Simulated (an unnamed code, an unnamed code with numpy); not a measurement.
Entries from a set of simulations; values are calculated unless marked as measured.

### AlN: band edges, effective masses and transport

It takes space group Fm-3m (No. 225, cubic). Conventional cell: a = 4.036 Å, b = 4.036 Å, c = 4.036 Å, α = 90.00°, β = 90.00°, γ = 90.00°. Nearest to Al lie 6 N at 2.02 Å. Nearest to N lie 6 Al at 2.02 Å. Farther neighbours and most contacts between anions are not listed.

```yaml
method: DFT r2SCAN, scalar-relativistic, plane waves, PAW; PAW set soft_1
program: the unnamed code and the unnamed code with numpy post-processing
settings_of_one_run: cutoff 600 eV, 8×8×8 k-mesh, fixed occupations, PAW set soft 1
cost: 5 runs, 16 s in all on 4 threads of Intel Xeon at 2.50GHz (Skylake/Cascade Lake), shared host (the runs of this entry)
notes: The structure was built from a prototype and need not be the compound’s stable phase. Semilocal functionals usually give gaps that are too small, and light masses that are too light along with them. Without spin–orbit coupling the valence top is threefold; the coupling would split off one band and change the heavy-hole masses.
gap: 5.525 eV, indirect
valence_band_maximum: Γ
conduction_band_minimum: X
electron_masses_m: 0.346, 0.346, 0.598
electron_valleys: 3
hole_masses_along_100_from_the_top_branch_down_m: 0.893, 0.893, 0.333
hole_masses_along_111_from_the_top_branch_down_m: 2.01, 2.01, 0.235
seebeck_coefficient_at_300_k_n_type_1e19_cm_minus3_x_y_z: -272, -272, -272 µV/K
seebeck_coefficient_at_300_k_p_type_1e19_cm_minus3_x_y_z: 454, 454, 454 µV/K
```

AlN has an indirect gap of 5.53 eV at this level, from Γ to X, with conductivity masses of 0.40 mₑ (from the curvature) for electrons and 1.00 mₑ (thermal average) for holes. The conduction valley is anisotropic: its heaviest mass is 1.7 times its lightest.

[Launcher and loader lines and one remark on files are left out of these logs.]

[Logs are printed without paths, hosts, clocks, repeated set-up lines and the standing remarks that a program may print on its own settings, such as how far it seeks lower states.]

[Hosts, paths, dates, database ids (printed as entryN), source tags and the programs' standing remarks are cut or masked in the printed files.]
